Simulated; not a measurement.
# Sn_Ga (+1) in a 54-atom cell of GaN (F-43m), part 2 of 2

Aim: the structure, spin and electronic states of Sn_Ga in GaN (F-43m) with charge +1. The model is a cell of 54 host atoms with 1 Ga taken out and 1 Sn put in.

Plane-wave PAW DFT, r2SCAN; relaxation and single points of a defect supercell at fixed charge in a uniform background.

So far: Starting point; Relaxing the atoms, r2SCAN.

## Step 3: Levels and charges at this geometry

Level of this step: plane-wave PAW DFT, r2SCAN; single point of a charged defect supercell on the structure relaxed with r2SCAN; PAW set soft_1.

This run also reports how far each state near the gap is spread.

Contents of qp1.point/input.yaml:

```yaml
crystal:
  checkpoint: "../qp1.relax.run"
  host: checkpoint
total_charge: 1
basis:
  ecutwfc: 500
  xc_grid: 2
hamiltonian:
  xc: r2scan
  pseudopotentials: { kind: paw, paw: { folder: soft_1 } }
kpoints:
  mp_grid: { grid: [2, 2, 2], shift: [0.5, 0.5, 0.5] }
scf:
  occupations: { method: fixed }
  max_iter: 60
output:
  forces: true
  eigenvalues: true
  charged_corrections:
    epsilon: 6.0
    static_epsilon: 10.56
    defect_position: [0.333333, 0.666667, 0.666667]
  eigenstates: { localisation: true }
  populations: true
  band_densities: [{ bands: [v1, v1] }, { bands: [c1, c1] }]
  write_density: true
  write_potential: true
  volumetric_format: npy
  elf: true
checkpoint:
  read: "../qp1.relax.run"
  write: "../qp1.point.run"
  compress: false
  write_wavefunctions: false
  write_every: 100000
```

Command:

```
> dft run input.yaml --threads 4 --pin off --max-ram 7536MiB --backend cpu --events-out ev --progress --plain --runs-dir out
```

Numbers of over 12 decimals in the logs are rounded to 6 here.

The program printed:

```text
[...]
crystal.checkpoint: the structure is that of <dir>, a `relax` run, at its step 4: its result, under r2scan at a charge of 1 e; 54 atoms read, 0 with a starting moment; crystal.structure_sha256 for this input is
[...]
Crystal: 54 atoms, lattice volume = 614.353 Å³
Basis set: ecut = 500 eV, 15593 PW (Γ), exchange–correlation on 144×144×144 points (8 copies of the dense FFT grid, shifted against one another)
Bands: 297, of which v1, the nominal top of the filled ones, is band 243 counted from 1 (242 counted from 0)
Symmetry: 1 space group operations
[...]
k-points: 4 of 8 (time reversal used)
[...]
SCF iter   1: F=—  HF=-115019.948069 eV  |F-HF|=—  |Δ(HF+E_count)|=         —  Δρ=8.23e-7  dr2=3.92e-9  dr2_τ=3.85e-10  ethr=2.55e-12  ⟨swp⟩=3.0  Hψ=2925  notcnv=0
[...]
SCF iter   2: F=-115019.948069 eV  HF=-115019.948069 eV  |F-HF|=1.05e-9  |Δ(HF+E_count)|=   1.83e-9  Δρ=5.30e-7  dr2=1.80e-9  dr2_τ=3.01e-11  ethr=1.00e-12  ⟨swp⟩=6.0  Hψ=5494  notcnv=0
SCF 1 converged in 2 iterations: F = -115019.948069 eV  dr2 = 1.80e-9
[...]
SCF converged after 2 iterations
Free energy (F): -115019.948069 eV
[...]
Internal energy: -115019.948069 eV  (E = F + TS)
E sigma→0 (E₀):  -115019.948069 eV
Fermi energy:    9.588042 eV
[...]
--- Forces (eV/Å), atoms counted from 1 ---
  atom   1  Ga     0.00443590     0.00053732    -0.00146174
  atom   2  N     -0.00176941     0.00039370     0.00573436
  [... 15 atoms left out ...]
  atom  18  N     -0.00690807     0.00147531     0.00408012
  [... 2 atoms left out ...]
  atom  21  Ga     0.00878689    -0.00741686     0.00897421
  [... 1 atom left out ...]
  atom  23  Ga     0.00790256    -0.00516357     0.00972635
  [... 6 atoms left out ...]
  atom  30  N      0.00342831    -0.00881840     0.00711157
  [... 2 atoms left out ...]
  atom  33  Ga    -0.00996002    -0.01205346    -0.00798249
  atom  34  N      0.00712558     0.00254946    -0.00361199
  atom  35  Sn     0.00247784    -0.00384397    -0.00070529
  atom  36  N     -0.00417266     0.00195092    -0.00359340
  [... 14 atoms left out ...]
  atom  51  Ga    -0.00725470     0.00273100     0.00795080
  [... 1 atom left out ...]
  atom  53  Ga    -0.00462260     0.00573021     0.00633101
  [... 1 atom left out ...]
  max |Σ_I F_I| component: 6.24e-3 eV/Å
--- Charged-cell corrections in eV (Makov–Payne, q = +1.000 e, ε = 6.000 of the electrons, 10.560 with the ions) ---
[...]
E_corr1          = +0.407697  (monopole, q²α_M/2εL)
  F Makov-Payne    = n/a  (the rows are of the electrons' constant alone; dft place-levels tells what screens the charge)
[...]
--- Band table (eV) ---
[...]
[... further k-points left out ...]
--- Löwdin populations: 54 sites ---
  site symbol       q [e]
     0     Ga     12.1507
     1      N      5.7970
  [... 15 atoms left out ...]
    17      N      5.8382
  [... 2 atoms left out ...]
    20     Ga     12.1606
  [... 1 atom left out ...]
    22     Ga     12.1605
  [... 6 atoms left out ...]
    29      N      5.8381
  [... 2 atoms left out ...]
    32     Ga     12.1606
    33      N      5.8381
    34     Sn     12.4506
    35      N      5.8380
  [... 14 atoms left out ...]
    50     Ga     12.1606
  [... 1 atom left out ...]
    52     Ga     12.1606
  [... 1 atom left out ...]
  spilling = 0.001687 (of n_electrons = 486.000000)
--- Band densities, each state counted as filled ---
  window                                       electrons  max residual (eV)  cut levels
  bands: [v1, v1]                               2.000000             2.6e-9           1
  bands: [c1, c1]                               2.000000             7.9e-6           0
```

The job ended after 54 s (4 threads of Arm Neoverse V2, shared host; peak memory 4.3 GiB).

States next to the filling edge at the first k-point, on the run's own zero (eigenstates.tsv). The participation number counts the atoms that a state is spread over, of 54; bands count from 0.

```
spin  band  energy (eV)  occupation  participation  largest share on  share
both   237        8.872        2.00           30.0               N38   0.07
both   238        8.881        2.00           30.6               N22   0.05
both   239        9.120        2.00           36.4               N38   0.04
both   240        9.120        2.00           36.4               N38   0.04
both   241        9.588        2.00           34.0               N40   0.04
both   242        9.588        2.00           34.0                N2   0.04
both   243       12.337        0.00           45.4              Sn35   0.06
both   244       13.822        0.00           23.1              Sn35   0.14
both   245       14.142        0.00           43.2              Sn35   0.06
both   246       14.222        0.00           44.1              Sn35   0.06
both   247       14.223        0.00           44.2              Sn35   0.06
```

Under r2SCAN at the first k-point of a 2×2×2 shifted mesh, the highest filled state is spread over 34 of 54 atoms, and the lowest empty one, 2.75 eV above it, is spread over 45 of 54 atoms.

Löwdin populations of the atoms near the centre, and their excess over far atoms of the same element, which can also hold differences between inequivalent host sites (the log counts sites from 0):

```
atom  distance from the centre (Å)  electrons  excess
Sn35                          0.01     12.451       -
 N34                          2.04      5.838   0.040
 N36                          2.04      5.838   0.040
 N18                          2.04      5.838   0.040
 N30                          2.04      5.838   0.040
Ga21                          3.22     12.161   0.011
Ga23                          3.22     12.161   0.011
Ga51                          3.22     12.161   0.011
```

Smooth density of the highest filled band in the ac plane at fractional y = 0.667, through the centre, with atoms of Ga and Sn within 0.45 Å of it.

Values in units of 1e-2 Å⁻³, 13 rows by 16 columns, each cell a mean:
```
0.4 0.1 0.0 0.1 0.0 0.3 0.2 0.0 0.1 0.0 0.3 0.5 0.1 0.0 0.0 0.1
0.3 0.3 0.1 0.0 0.0 0.1 0.3 0.2 0.0 0.0 0.1 0.6 0.5 0.1 0.0 0.0
0.2 0.8 0.5 0.1 0.0 0.1 0.4 0.8 0.3 0.0 0.1 0.6 1.6 0.7 0.1 0.0
0.1 0.1 0.3 0.2 0.1 0.1 0.0 0.3 0.4 0.1 0.5 0.1 0.4 0.7 0.2 0.4
0.9 0.1 0.0 0.0 0.0 0.2 0.1 0.0 0.1 0.0 0.6 0.6 0.0 0.1 0.1 0.4
0.2 0.3 0.1 0.0 0.0 0.1 0.1 0.1 0.0 0.0 0.1 0.3 0.2 0.0 0.0 0.1
0.4 1.5 0.9 0.1 0.0 0.1 0.4 0.5 0.1 0.0 0.1 0.8 1.6 0.5 0.1 0.0
0.1 0.6 1.5 0.5 0.1 0.1 0.1 0.8 0.5 0.1 0.1 0.1 1.1 1.2 0.2 0.2
1.1 0.1 0.2 0.3 0.2 1.2 0.1 0.1 0.2 0.1 0.9 0.5 0.1 0.3 0.2 0.6
0.2 0.1 0.0 0.0 0.0 0.2 0.2 0.0 0.0 0.0 0.1 0.2 0.1 0.0 0.0 0.0
0.4 1.0 0.4 0.1 0.0 0.2 0.7 0.6 0.1 0.0 0.1 0.6 0.8 0.2 0.0 0.1
0.2 1.2 1.7 0.4 0.1 0.0 0.5 1.6 0.8 0.1 0.1 0.3 1.4 1.0 0.2 0.0
0.6 0.1 0.6 0.4 0.3 1.0 0.1 0.4 0.6 0.2 1.1 0.3 0.2 0.5 0.2 0.6
```
Columns run along a (9.5 Å), rows up along c (9.5 Å). Atoms in or near the plane, at fractional coordinates: Ga at (0.00, 0.01), Ga at (0.00, 0.33), Ga at (0.00, 0.67), Ga at (0.33, 0.01), Ga at (0.33, 0.33), Sn at (0.33, 0.67), Ga at (0.67, 0.00), Ga at (0.67, 0.33), Ga at (0.67, 0.67).

Smooth density of the lowest empty band in the ac plane at fractional y = 0.667, through the centre, with atoms of Ga and Sn within 0.45 Å of it.

Ten steps, logarithmic in the rise over the least value, from '0' (-1.13 × 1e-2 Å⁻³) to '9' (3.19 × 1e-2 Å⁻³), each cell a mean:
```
677777777677777777677777777
777888888778877777777777777
777788887777777777777777777
777778998777777777777777777
778977999789877787777777787
778997899878987787777877778
777887788877887777777777777
277777885478877775077777775
578878999689988787577777777
777888999889998887777777777
777778888877888887777777777
777777888778778887777777777
778877787789977787778877777
777877788778987787777877777
777777777777777777777777777
477777775277777776377777776
677777777578877777567777777
777777777777777777777777777
777777777777777777777777777
777777777777777777777777777
777777777777777777777777777
777877777777877777777877777
777777777777777777777777777
377777775077777776677777775
```
Columns run along a (9.5 Å), rows up along c (9.5 Å). Atoms in or near the plane, at fractional coordinates: Ga at (0.00, 0.01), Ga at (0.00, 0.33), Ga at (0.00, 0.67), Ga at (0.33, 0.01), Ga at (0.33, 0.33), Sn at (0.33, 0.67), Ga at (0.67, 0.00), Ga at (0.67, 0.33), Ga at (0.67, 0.67).

Valence density in the ac plane at fractional y = 0.667, through the centre, with atoms of Ga and Sn within 0.45 Å of it. It is the smooth field of the valence electrons, not physical close to the nuclei.

Ten steps, logarithmic in the rise over the least value, from '_' (0 e/Å³) to '@' (36 e/Å³), each cell a mean:
```
%%**--..______::++%%##--..______::**%%##--..______::**
----::__________..----::..________..----::..________..
........__________........__________........__________
..::::..__________....::....________....::....________
..::::::....__........::::::..______..::::::::..______
....::::::..::----::..::::::......::....::::::....::::
++::..::....--++**++--::..::..::==**++::::::::..::==**
@@++::......::++####**--........==%%@@##::........++@@
@@##--______..--**##**==..______::++%%##--..______::**
====::________..::==++--..________..--==::..________::
........__________..::::..__________........__________
..::::....________....::..__________....::....________
..::::::::..______....::::....______..::::::::..______
....::--::............::::::......::....::--::....::::
++::..::::..::==**==::..::::..::==**++::::::::..::==**
@@**::........++@@@@**::........==%%@@**::........++@@
%%##--..______::**@@##--..______::**@@##--..______::**
--==::..________::====::..________..--==::..________..
........__________........__________........__________
....::....________....::....________....::....________
..::::::::..______..::::::::..______..::::::::..______
....::--::....::::....::::::....::::....::::::....::::
++::..::::..::++##**::::::::..::==**++::..::::..::++##
@@**::........++@@@@**::........++@@@@**::........++@@
```
Columns run along a (9.5 Å), rows up along c (9.5 Å). Atoms in or near the plane, at fractional coordinates: Ga at (0.00, 0.01), Ga at (0.00, 0.33), Ga at (0.00, 0.67), Ga at (0.33, 0.01), Ga at (0.33, 0.33), Sn at (0.33, 0.67), Ga at (0.67, 0.00), Ga at (0.67, 0.33), Ga at (0.67, 0.67).

## Step 4: Summary of results

- charge: +1
- total moment: none, the run has no spin polarisation
- energy gained in the first finished relaxation of this state as set up: 1.98 eV, from the randomly displaced start
- largest displacement from the ideal sites: 0.09 Å
- neighbours of Sn35: N 2.04, N 2.04, N 2.04, N 2.04, Ga 3.22, Ga 3.22, Ga 3.22, Ga 3.22, Ga 3.22, Ga 3.22, Ga 3.22, Ga 3.22, Ga 3.22, Ga 3.22 Å
- move of Sn35 off its site: 0.00 Å
- highest filled state at the first k-point: spread over 34 of 54 atoms
- lowest empty state at the first k-point: 2.75 eV above it, spread over 45 of 54 atoms

**Reading.** At charge +1 the cell relaxes by 1.98 eV from its start (a figure that depends in part on that start) in its first finished relaxation; after the last one (r2SCAN) atoms stand up to 0.09 Å from the ideal sites; at the first k-point the highest filled state is spread over 34 of 54 atoms and the lowest empty one lies 2.75 eV above it. The energy fell by 1.983 eV from the randomly displaced start; against the sites as typed, N30 ends farthest off, by 0.09 Å, once the mean shift is taken out. Keep in mind: r2SCAN makes the gap too small and tends to spread out bound carriers; spin–orbit coupling, which can matter with heavy atoms, is left out.

[Logs are printed without paths, hosts, clocks, repeated set-up lines and the standing remarks that a program may print on its own settings, such as how far it seeks lower states.]

[Hosts, paths, dates, database ids (printed as entryN), source tags and the programs' standing remarks are cut or masked in the printed files.]

[A defect's name tells the site on which it was built; relaxed atoms can leave that site.]

[For some hosts the program warned that the k-mesh of the response run may be too coarse for force constants and the static dielectric constant; such warnings are not shown here.]
